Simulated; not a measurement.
## HfS2 monolayer (1T): modes against uniaxial strain along the armchair direction, normal to a, with the width clamped

Aim: how do the optical modes of HfS2 monolayer (1T) shift and split under this strain?

Program: an electronic-structure code. Level of theory: DFT PBE, scalar-relativistic, plane waves, PAW; PAW set soft_1. Results are calculated unless marked as measured.

## Step 1: Set-up

The cell holds 3 atoms: 1 Hf and 2 S. Cell: a = 3.590 Å, b = 3.590 Å, c = 29.504 Å, α = 90.0°, β = 90.0°, γ = 120.0°. Vacuum lies along c. The height across the vacuum is the one that the program set for its solve, not the one typed.

Coordinates:

```cif
data_structure
_symmetry_space_group_name_H-M 'P 1'
_symmetry_Int_Tables_number 1
_cell_length_a 3.5900
_cell_length_b 3.5900
_cell_length_c 29.5040
_cell_angle_alpha 90.000
_cell_angle_beta 90.000
_cell_angle_gamma 120.000
_cell_volume 329.31
loop_
_atom_site_label
_atom_site_type_symbol
_atom_site_fract_x
_atom_site_fract_y
_atom_site_fract_z
_atom_site_occupancy
Hf1 Hf 0.00000 0.00000 0.33894 1
S2 S 0.33333 0.66667 0.38727 1
S3 S 0.66667 0.33333 0.29060 1
```

## Step 2: Relaxation

The cell and atoms are relaxed, since residual forces and stress would shift the frequencies. The program lengthens the typed cell of 20.0 Å along the normal to 29.5 Å, as its cut-off of the electrostatics needs, and moves no atom.

input.yaml

```yaml
crystal:
  lattice:
    - [3.59, 0.0, 0.0]
    - [-1.795, 3.10903, 0.0]
    - [0.0, 0.0, 20.0]
  atoms:
    - { symbol: Hf, position: [0.0, 0.0, 0.5] }
    - { symbol: S, position: [0.333333, 0.666667, 0.5713] }
    - { symbol: S, position: [0.666667, 0.333333, 0.4287] }
  periodic: [true, true, false]
kpoints:
  mp_grid: { grid: [9, 9, 1] }
hamiltonian:
  xc: pbe
  pseudopotentials: { kind: paw, paw: { folder: soft_1 } }
scf:
  occupations: { method: gaussian, width: 0.02 }
output:
  forces: true
  stress: true
  eigenvalues: true
relax:
  adjacent_minimum: "off"
  f_tol: 0.005
  max_steps: 80
  cell: { stress_2d_tol: 0.02 }
```

On the command line:

```sh
> dft run input.yaml --threads 4 --pin off --max-ram 16384MiB --backend cpu --events-out ev --progress --plain --runs-dir out
```

Numbers of over 12 decimals in the logs are rounded to 6 here.

Output:

```text
Warning: crystal.periodic: the lattice vector that does not repeat stood 0.000° off the slab's normal, 20.000 Å along it as the deck builds it. The run solves the slab on a vector along the normal, 29.504 Å long, with every atom where it was (on the deck's vector they left 17.15 Å outside them, and the widest stretch free of ions among them is 1.43 Å). A fractional position that the run reports is one of the run's ce [...]
Warning: the atoms were moved onto the symmetric positions of the space group found under crystal.symmetry.tolerance 1.0e-5 (fractional; no operation is sought that the atoms, as they stand in a round, miss by more than twice it, and no atom is moved by as much as it), and the run uses the moved positions. Before a round's move an operation carried an atom to 3.59e-6 Å from where it should land, the largest such dist [...]
crystal.periodic: the lattice vector that does not repeat stood 0.000° off the slab's normal, 20.000 Å along it as the deck builds it. The run solves the slab on a vector along the normal, 29.504 Å long, with every atom where it was (on the deck's vector they left 17.15 Å outside them, and the widest stretch free of ions among them is 1.43 Å). A fractional position that the run reports is one of the run's cell, which [...]
Engine: dft, aarch64-unknown-linux-gnu
Pseudopotentials: kind: paw
Pseudopotential: Hf, paw, valence charge 26, recommended cutoff 420 eV (normal), soft_1/Hf.paw
Pseudopotential: S, paw, valence charge 6, recommended cutoff 420 eV (normal), soft_1/S.paw
Functional definition: PBE
  parameter kappa = 0.804
  parameter beta = 0.066725
  exchange = pbe_x(kappa = kappa, mu = beta*pi^2/3)
  correlation = pbe_c(beta = beta)
Crystal: 3 atoms, lattice volume = 329.306 Å³
Basis set: ecut = 420 eV, 6321 PW (Γ), exchange–correlation on 48×48×400 points (8 copies of the dense FFT grid, shifted against one another)
Bands: 23, of which v1, the nominal top of the filled ones, is band 19 counted from 1 (18 counted from 0)
Symmetry: 12 space group operations
Space group: P-3m1 (ITA 164), of the structure as read, at distance tolerance 6.9e-5 Å
k-points: 12 of 81
Non-local potential: Hf, projectors of the file, l = 0: 3, l = 1: 2, l = 2: 2, l = 3: 3
Non-local potential: S, projectors of the file, l = 0: 2, l = 1: 2, l = 2: 1
PAW form: soft (Blöchl's): semilocal exchange-correlation on the pseudo side does not see the compensation charge
PAW one-centre angular grid: Hf, 590 points (default); XC on 64 Gauss nodes
PAW one-centre angular grid: S, 110 points (default); XC on 64 Gauss nodes
Initial density: superposition of atomic densities (neutral atoms: chi_scale 0, normalization atom)
Initial wavefunctions: pseudopotential atomic-orbital guess
Functional: x = pbe(κ = 0.804, μ = 0.219515), c = pbe(β = 0.066725)
SCF iter   1: F=—  HF=-17531.866262 eV  |F-HF|=—  |Δ(HF+E_count)|=         —  Δρ=2.38e-2  dr2=2.87e0  ethr=3.10e-3  ⟨swp⟩=16.8  Hψ=2365  notcnv=0
preconditioner: auto → none  [insulator: Δε(μ)=2.166 eV  Ē_g=11.593 eV  σ=0.020 eV  W_gap=1.00  n_scr=16 (ndim 8)  ℏωp=11.2 eV  f_vac=0.774  D(μ)=0.00/eV (n_scr^D=0)  ε∞_Penn≈1.9]
SCF iter   2: F=—  HF=-17531.145146 eV  |F-HF|=—  |Δ(HF+E_count)|=   7.21e-1  Δρ=1.16e-2  dr2=7.08e-1  ethr=3.10e-3  ⟨swp⟩=4.2  Hψ=824  notcnv=0
SCF iter   3: F=—  HF=-17531.037985 eV  |F-HF|=—  |Δ(HF+E_count)|=   1.07e-1  Δρ=5.93e-3  dr2=2.31e-1  ethr=1.86e-3  ⟨swp⟩=5.2  Hψ=838  notcnv=0
SCF iter   4: F=—  HF=-17530.997923 eV  |F-HF|=—  |Δ(HF+E_count)|=   4.01e-2  Δρ=2.98e-3  dr2=2.47e-2  ethr=6.08e-4  ⟨swp⟩=3.7  Hψ=529  notcnv=0
SCF iter   5: F=—  HF=-17530.999839 eV  |F-HF|=—  |Δ(HF+E_count)|=   1.92e-3  Δρ=1.08e-3  dr2=2.09e-3  ethr=6.50e-5  ⟨swp⟩=3.6  Hψ=660  notcnv=0
SCF iter   6: F=—  HF=-17530.998989 eV  |F-HF|=—  |Δ(HF+E_count)|=   8.50e-4  Δρ=2.97e-4  dr2=3.07e-4  ethr=5.50e-6  ⟨swp⟩=3.5  Hψ=733  notcnv=0
SCF iter   7: F=—  HF=-17530.998980 eV  |F-HF|=—  |Δ(HF+E_count)|=   8.99e-6  Δρ=1.59e-4  dr2=1.84e-4  ethr=8.08e-7  ⟨swp⟩=3.1  Hψ=624  notcnv=0
SCF iter   8: F=—  HF=-17530.998941 eV  |F-HF|=—  |Δ(HF+E_count)|=   3.91e-5  Δρ=8.00e-5  dr2=4.27e-5  ethr=4.84e-7  ⟨swp⟩=2.6  Hψ=441  notcnv=0
SCF iter   9: F=—  HF=-17530.998876 eV  |F-HF|=—  |Δ(HF+E_count)|=   6.53e-5  Δρ=7.90e-6  dr2=6.32e-7  ethr=1.12e-7  ⟨swp⟩=3.4  Hψ=593  notcnv=0
SCF iter  10: F=-17530.998875 eV  HF=-17530.998875 eV  |F-HF|=1.67e-8  |Δ(HF+E_count)|=   2.83e-7  Δρ=1.48e-6  dr2=1.99e-8  ethr=2.63e-10  ⟨swp⟩=12.1  Hψ=1981  notcnv=0
SCF 1 converged in 10 iterations: F = -17530.998875 eV  dr2 = 1.99e-8
  greatest PAW one-centre occupation: 0.999 electrons in one spin orbital (limit 2), on the Hf atom at site 0 (counted from 0), in its partial waves of l = 0
relax step   1: F+E_penalty+E_count = -17530.99887531 eV  Δ(F+E_penalty+E_count) = +0.000e0 eV  max|allowed force component| = 6.066e-1 eV/Å  Δτ_max = 0.0000 Å  P = +3.167 N/m  Ω = 329.306 Å³  fix = [c, alpha, beta]  reactions: c +0.000 N/m  (10 SCF iters, dr2 threshold 1.00e-7 eV, accepted)
Crystal: 3 atoms, lattice volume = 337.928 Å³
Basis set: ecut = 420 eV, 6507 PW (Γ), exchange–correlation on 48×48×400 points (8 copies of the dense FFT grid, shifted against one another)
Initial density: handed on by an earlier stage of this run
Initial wavefunctions: those handed on with the density
iter 1 solved again at ethr=2.45e-4 eV; its pass at ethr=3.10e-3 eV (dr2=9.32e-2 eV) is discarded
SCF iter   1: F=—  HF=-17531.049456 eV  |F-HF|=—  |Δ(HF+E_count)|=         —  Δρ=2.41e-3  dr2=9.02e-2  ethr=2.45e-4  ⟨swp⟩=2.0  Hψ=2255  notcnv=0
preconditioner: auto → none  [insulator: Δε(μ)=1.249 eV  Ē_g=11.655 eV  σ=0.020 eV  W_gap=1.00  n_scr=16 (ndim 8)  ℏωp=11.1 eV  f_vac=0.779  D(μ)=0.00/eV (n_scr^D=0)  ε∞_Penn≈1.9]
SCF iter   2: F=—  HF=-17531.056421 eV  |F-HF|=—  |Δ(HF+E_count)|=   6.96e-3  Δρ=2.97e-3  dr2=1.29e-1  ethr=2.37e-4  ⟨swp⟩=5.3  Hψ=763  notcnv=0
SCF iter   3: F=—  HF=-17531.030037 eV  |F-HF|=—  |Δ(HF+E_count)|=   2.64e-2  Δρ=5.76e-4  dr2=2.52e-3  ethr=2.37e-4  ⟨swp⟩=3.8  Hψ=481  notcnv=0
SCF iter   4: F=—  HF=-17531.030021 eV  |F-HF|=—  |Δ(HF+E_count)|=   1.64e-5  Δρ=2.21e-4  dr2=1.74e-4  ethr=6.63e-6  ⟨swp⟩=3.3  Hψ=693  notcnv=0
SCF iter   5: F=—  HF=-17531.029936 eV  |F-HF|=—  |Δ(HF+E_count)|=   8.48e-5  Δρ=8.24e-5  dr2=1.72e-5  ethr=4.58e-7  ⟨swp⟩=2.9  Hψ=598  notcnv=0
SCF iter   6: F=—  HF=-17531.029937 eV  |F-HF|=—  |Δ(HF+E_count)|=   9.07e-7  Δρ=3.71e-5  dr2=2.54e-6  ethr=4.54e-8  ⟨swp⟩=3.1  Hψ=612  notcnv=0
SCF iter   7: F=-17531.029937 eV  HF=-17531.029937 eV  |F-HF|=5.94e-9  |Δ(HF+E_count)|=   2.17e-7  Δρ=5.28e-6  dr2=4.17e-8  ethr=7.89e-10  ⟨swp⟩=9.5  Hψ=2073  notcnv=0
the search or the solves at the SCF's close seem to have found levels that the self-consistency loop had missed (the run counts 1). By its estimate they hold under 1e-12 electrons; where the run keeps them, the occupations were computed again with them
SCF 2 converged in 7 iterations: F = -17531.029937 eV  dr2 = 4.17e-8
relax step   2: F+E_penalty+E_count = -17531.02993716 eV  Δ(F+E_penalty+E_count) = -3.106e-2 eV  max|allowed force component| = 4.366e-1 eV/Å  Δτ_max = 0.0649 Å  P = -0.561 N/m  Ω = 337.928 Å³  energy of the carried Pulay correction = -3.887e-4 eV  fix = [c, alpha, beta]  reactions: c -0.000 N/m  (7 SCF iters, dr2 threshold 3.00e-7 eV, accepted)
Crystal: 3 atoms, lattice volume = 341.600 Å³
Basis set: ecut = 420 eV, 6567 PW (Γ), exchange–correlation on 48×48×400 points (8 copies of the dense FFT grid, shifted against one another)
iter 1 solved again at ethr=2.45e-5 eV; its pass at ethr=3.10e-3 eV (dr2=9.30e-3 eV) is discarded
SCF iter   1: F=—  HF=-17531.049714 eV  |F-HF|=—  |Δ(HF+E_count)|=         —  Δρ=1.03e-3  dr2=9.98e-3  ethr=2.45e-5  ⟨swp⟩=3.2  Hψ=2345  notcnv=0
preconditioner: auto → none  [insulator: Δε(μ)=1.310 eV  Ē_g=11.672 eV  σ=0.020 eV  W_gap=1.00  n_scr=16 (ndim 8)  ℏωp=11.0 eV  f_vac=0.783  D(μ)=0.00/eV (n_scr^D=0)  ε∞_Penn≈1.9]
SCF iter   2: F=—  HF=-17531.049633 eV  |F-HF|=—  |Δ(HF+E_count)|=   8.09e-5  Δρ=8.81e-4  dr2=1.03e-2  ethr=2.45e-5  ⟨swp⟩=4.6  Hψ=728  notcnv=0
SCF iter   3: F=—  HF=-17531.047477 eV  |F-HF|=—  |Δ(HF+E_count)|=   2.16e-3  Δρ=3.18e-4  dr2=3.23e-4  ethr=2.45e-5  ⟨swp⟩=3.6  Hψ=476  notcnv=0
SCF iter   4: F=—  HF=-17531.047441 eV  |F-HF|=—  |Δ(HF+E_count)|=   3.60e-5  Δρ=8.15e-5  dr2=1.94e-5  ethr=8.49e-7  ⟨swp⟩=3.8  Hψ=660  notcnv=0
SCF iter   5: F=—  HF=-17531.047375 eV  |F-HF|=—  |Δ(HF+E_count)|=   6.64e-5  Δρ=2.72e-5  dr2=1.42e-6  ethr=5.10e-8  ⟨swp⟩=3.2  Hψ=594  notcnv=0
SCF iter   6: F=-17531.047375 eV  HF=-17531.047375 eV  |F-HF|=1.33e-7  |Δ(HF+E_count)|=   1.36e-7  Δρ=8.64e-6  dr2=1.25e-7  ethr=7.89e-10  ⟨swp⟩=12.2  Hψ=1935  notcnv=0
SCF 3 converged in 6 iterations: F = -17531.047375 eV  dr2 = 1.25e-7
relax step   3: F+E_penalty+E_count = -17531.04737458 eV  Δ(F+E_penalty+E_count) = -1.744e-2 eV  max|allowed force component| = 8.662e-3 eV/Å  Δτ_max = 0.0458 Å  P = -0.139 N/m  Ω = 341.600 Å³  energy of the carried Pulay correction = -5.513e-4 eV  fix = [c, alpha, beta]  reactions: c -0.000 N/m  (6 SCF iters, dr2 threshold 3.00e-7 eV, accepted)
[...]
relax step   4: F+E_penalty+E_count = -17531.04752023 eV  Δ(F+E_penalty+E_count) = -1.456e-4 eV  max|allowed force component| = 6.319e-4 eV/Å  Δτ_max = 0.0011 Å  P = -0.017 N/m  Ω = 340.853 Å³  energy of the carried Pulay correction = -5.184e-4 eV  fix = [c, alpha, beta]  reactions: c -0.000 N/m  (5 SCF iters, dr2 threshold 2.91e-8 eV, accepted)
Basis set: ecut = 420 eV, 6555 PW (Γ), exchange–correlation on 50×50×400 points (8 copies of the dense FFT grid, shifted against one another)
Initial wavefunctions: pseudopotential atomic-orbital guess (no wavefunctions were taken with the density)
iter 1 solved again at ethr=8.01e-7 eV; its pass at ethr=3.10e-3 eV (dr2=3.05e-4 eV) is discarded
SCF iter   1: F=—  HF=-17531.045868 eV  |F-HF|=—  |Δ(HF+E_count)|=         —  Δρ=1.08e-4  dr2=9.58e-7  ethr=8.01e-7  ⟨swp⟩=5.2  Hψ=3416  notcnv=0
preconditioner: auto → none  [insulator: Δε(μ)=1.327 eV  Ē_g=11.677 eV  σ=0.020 eV  W_gap=1.00  n_scr=16 (ndim 8)  ℏωp=11.0 eV  f_vac=0.782  D(μ)=0.00/eV (n_scr^D=0)  ε∞_Penn≈1.9]
SCF iter   2: F=—  HF=-17531.047277 eV  |F-HF|=—  |Δ(HF+E_count)|=   1.41e-3  Δρ=5.49e-5  dr2=6.28e-7  ethr=2.52e-9  ⟨swp⟩=4.3  Hψ=838  notcnv=0
SCF iter   3: F=—  HF=-17531.047756 eV  |F-HF|=—  |Δ(HF+E_count)|=   4.79e-4  Δρ=2.87e-5  dr2=4.70e-7  ethr=1.65e-9  ⟨swp⟩=3.1  Hψ=568  notcnv=0
SCF iter   4: F=—  HF=-17531.047927 eV  |F-HF|=—  |Δ(HF+E_count)|=   1.71e-4  Δρ=1.56e-5  dr2=4.29e-8  ethr=1.24e-9  ⟨swp⟩=3.8  Hψ=602  notcnv=0
SCF iter   5: F=—  HF=-17531.048036 eV  |F-HF|=—  |Δ(HF+E_count)|=   1.09e-4  Δρ=2.97e-6  dr2=1.36e-9  ethr=1.13e-10  ⟨swp⟩=3.7  Hψ=551  notcnv=0
SCF iter   6: F=—  HF=-17531.048047 eV  |F-HF|=—  |Δ(HF+E_count)|=   1.08e-5  Δρ=2.57e-7  dr2=9.48e-11  ethr=3.57e-12  ⟨swp⟩=4.2  Hψ=659  notcnv=0
SCF iter   7: F=—  HF=-17531.048047 eV  |F-HF|=—  |Δ(HF+E_count)|=   1.99e-7  Δρ=6.91e-8  dr2=9.84e-12  ethr=1.00e-12  ⟨swp⟩=2.6  Hψ=390  notcnv=0
SCF iter   8: F=-17531.048048 eV  HF=-17531.048048 eV  |F-HF|=4.15e-10  |Δ(HF+E_count)|=   2.53e-8  Δρ=1.26e-8  dr2=6.08e-13  ethr=1.00e-12  ⟨swp⟩=12.8  Hψ=2063  notcnv=0
SCF 5 converged in 8 iterations: F = -17531.048048 eV  dr2 = 6.08e-13
relax step   5: F+E_penalty+E_count = -17531.04804751 eV  Δ(F+E_penalty+E_count) = -5.273e-4 eV  max|allowed force component| = 1.124e-3 eV/Å  Δτ_max = 0.0000 Å  P = -0.015 N/m  Ω = 340.853 Å³  fix = [c, alpha, beta]  reactions: c -0.000 N/m  stress off target by 1.50e-2 N/m on what of the cell is left free  SCF on the basis re-selected at this cell (its energy is not comparable with the rows above)  (8 SCF iters)
basis re-selected at this cell: Δ(F+E_penalty+E_count) = -5.273e-4 eV, ΔP = +0.002 N/m vs the last step (what re-selecting the basis moved, of the pressure what is left beyond the Pulay correction that the steps carried, after the strain that the cell walked since its last selection, with what the two solves' SCF thresholds leave and, on support functions, any second-order correction that the steps lacked; it is no measure of the basis error at this ecutwfc). The dense FFT grid was sized anew with the basis: this SCF ran on 25×25×200 points, the steps before it on 24×24×200, so part of this shift can come from that change (see relax.cell in the input reference). [rest of the remark cut]
SCF converged after 8 iterations
Free energy (F): -17531.048048 eV
Harris-Foulkes:  -17531.048048 eV  (|F-HF|=4.15e-10)
Internal energy: -17531.048048 eV  (E = F + TS)
E sigma→0 (E₀):  -17531.048048 eV
Fermi energy:    -5.742610 eV
--- Per-component energies (eV) ---
  E_band       = -791.698419
  E_kinetic    = 614.905126
  E_local      = -78710.691551  (includes V_loc(G=0)·N_el)
  E_nonlocal   = 129.907630
  E_hartree    = 38835.723798
  E_xc         = -443.413700
  E_vxc        = -418.881186  (∫ρ·V_xc dr)
  E_paw        = -8914.583983  (= ΣΔE_a)
  E_vpaw       = -78.386265  (= ΣTr[D̂ρ^β])
  E_aug_tail   = 0.000080  (compensation charges beyond the density's cutoff)
  E_ewald      = 30957.104552
  E_smearing   = -0.000000  (= −TS)
  E_closure    = 0.000000  (closes the sum)
  Σ components = -17531.048048   (vs F -17531.048048, Δ=0.00e0)
--- Forces (eV/Å), atoms counted from 1 ---
  atom   1  Hf     0.00000000     0.00000000     0.00000000
  atom   2  S      0.00000000    -0.00000000    -0.00112396
  atom   3  S      0.00000000     0.00000000     0.00112396
  max |Σ_I F_I| component: 2.17e-19 eV/Å
--- 2D stress c σ (N/m, compression-positive) ---
       -0.015008       0.000000      -0.000000
       -0.000000      -0.015008      -0.000000
       -0.000000      -0.000000      -0.000000
  P = ½ c Tr σ = -0.0150 N/m
--- Band table (eV; the first three rows and the last of 12) ---
  k-point 0: bands = [... 15 lower, -9.0045, -7.2325, -6.4062, -6.4062, -4.3335, -4.3335, -3.5885, -1.0937]
  k-point 1: bands = [... 15 lower, -8.9325, -7.2160, -6.9804, -6.7219, -4.3321, -3.9302, -3.3200, -1.3227]
  k-point 2: bands = [... 15 lower, -8.7861, -8.5031, -7.1994, -6.8467, -4.6212, -3.2362, -2.8333, -1.4908]
  k-point 11: bands = [... 15 lower, -9.7740, -8.2144, -8.2144, -8.1462, -3.6243, -2.7810, -2.7810, -0.5028]
--- Relaxed structure (4 steps of the walk, 4 accepted, 1 SCFs on fresh bases) ---
  F+E_penalty+E_count = -17531.04804751 eV   max|allowed force component| = 1.124e-3 eV/Å   (the final SCF, on the basis selected at the relaxed cell)
  cell:  # Å, volume = 340.8534 Å³
    - [3.652398, 0.0, 0]
    - [-1.826199, 3.163069, 0]
    - [0, 0, 29.504]
  atoms:
    - { symbol: Hf, position: [0, 0, 0.338937] }
    - { symbol: S, position: [0.333333, 0.666667, 0.387955] }
    - { symbol: S, position: [0.666667, 0.333333, 0.289919] }
```

It took 7.9 s on 4 threads of Arm Neoverse V2, shared host; peak memory 0.66 GiB; 29 s of CPU time.

Step by step:

```
step  energy less that of the first step (eV)  largest force component (eV/Å)  volume (Å³)
   1                                   0.0000                          0.6066       329.31
   2                                  -0.0311                          0.4366       337.93
   3                                  -0.0485                          0.0087       341.60
   4                                  -0.0486                          0.0006       340.85
  5*                                  -0.0492                          0.0011       340.85
```

Relaxation steps marked * repeat the geometry before them on a plane-wave basis chosen anew for their cell, so energy and pressure can jump there.

The run keeps the 12 symmetry operations that it works with, so distortions that break them were not tested.

```
cell as run  before  after  change
      a (Å)   3.590  3.652  +1.7 %
      b (Å)   3.590  3.652  +1.7 %
```

The atoms that moved most (Å, along periodic axes as changes of fractional coordinates times the final cell, across vacuum about the mean position):

```
atom     dx     dy      dz  length
  S3  0.000  0.000  -0.020   0.020
  S2  0.000  0.000   0.020   0.020
```

Final coordinates:

```xyz
3
Lattice="3.6524 0.0000 0.0000 -1.8262 3.1631 0.0000 0.0000 0.0000 29.5040" Properties=species:S:1:pos:R:3
Hf    0.0000    0.0000   10.0000
S     0.0000    2.1087   11.4462
S     1.8262    1.0544    8.5538
```

Numbers from this step:

```yaml
gap_on_the_k_mesh: 1.328 eV
area_per_atom: 3.851 Å²
```

The relaxation ends with a largest force component of 0.0011 eV/Å.

(Continued in part 2 of 3.)

[Logs are printed without paths, hosts, clocks, repeated set-up lines and the standing remarks that a program may print on its own settings, such as how far it seeks lower states.]

[Hosts, paths, dates, database ids (printed as entryN), source tags and the programs' standing remarks are cut or masked in the printed files.]
